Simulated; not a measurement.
# Calculated records

```yaml
crystal:
  lattice:
    - [3.948, 0.0, 0.0]
    - [0.0, 3.948, 0.0]
    - [0.0, 0.0, 10.491]
  atoms:
    - { symbol: Mn, position: [0.5, 0.5, 0.2594], spin: 4.0 }
    - { symbol: Mn, position: [0.0, 0.0, 0.5], spin: 4.0 }
    - { symbol: Mn, position: [0.5, 0.5, 0.7406], spin: 4.0 }
    - { symbol: Ca, position: [0.0, 0.0, 0.0] }
    - { symbol: S, position: [0.5, 0.5, 0.5] }
    - { symbol: S, position: [0.0, 0.0, 0.7356] }
    - { symbol: S, position: [0.5, 0.5, 0.0] }
    - { symbol: S, position: [0.0, 0.0, 0.2644] }
magnetization:
  spin_polarized: true
kpoints:
  mp_grid: { grid: [7, 7, 3] }
scf:
  occupations: { method: fermi_dirac, width: 0.05 }
hamiltonian:
  xc: pbesol
  pseudopotentials: { kind: paw, paw: { folder: soft_1 }, xc_functional: pbe }
relax:
  f_tol: 0.015
  max_steps: 70
  cell: {}
output:
  forces: true
  stress: true
# title: CaMn3S4: relaxing a made-up structure
# method: DFT, PBEsol, plane-wave PAW, files of the set soft_1, scalar-relativistic, ferromagnetic start, cell and ions relaxed at zero pressure; PAW set soft_1
# program: unnamed code
# settings: cutoff 420 eV, 7×7×3 k-mesh, Fermi-Dirac occupations, smearing width 0.05 eV, collinear spin, PAW set soft 1, starting moments 4 4 4 0 0 0 0 0 μB
# cost: 1 run, 49 s in all on 4 threads of Arm Neoverse V1, shared host (the runs of this entry)
# notes: In doubt: warnings of the run leave room for a lower electronic state, so energies may not be the lowest and differences between runs may mislead. The run is spin-polarised, with a total moment of 13.93 μB a cell (absolute 13.94). The program’s warnings: other magnetic order. The program estimates, without running it, that another magnetic order lies lower than the one relaxed here.
# space group, relaxed: P4/mmm
# conventional cell: a = 3.704, b = 3.704, c = 10.267 Å; α = 90.0°, β = 90.0°, γ = 90.0°
# volume per atom: 17.61 Å³ (guess 20.44)
# total moment: 13.93 μB in the cell of 8 atoms
```

[Logs are printed without paths, hosts, clocks, repeated set-up lines and the standing remarks that a program may print on its own settings, such as how far it seeks lower states.]

[Hosts, paths, dates, database ids (printed as entryN), source tags and the programs' standing remarks are cut or masked in the printed files.]
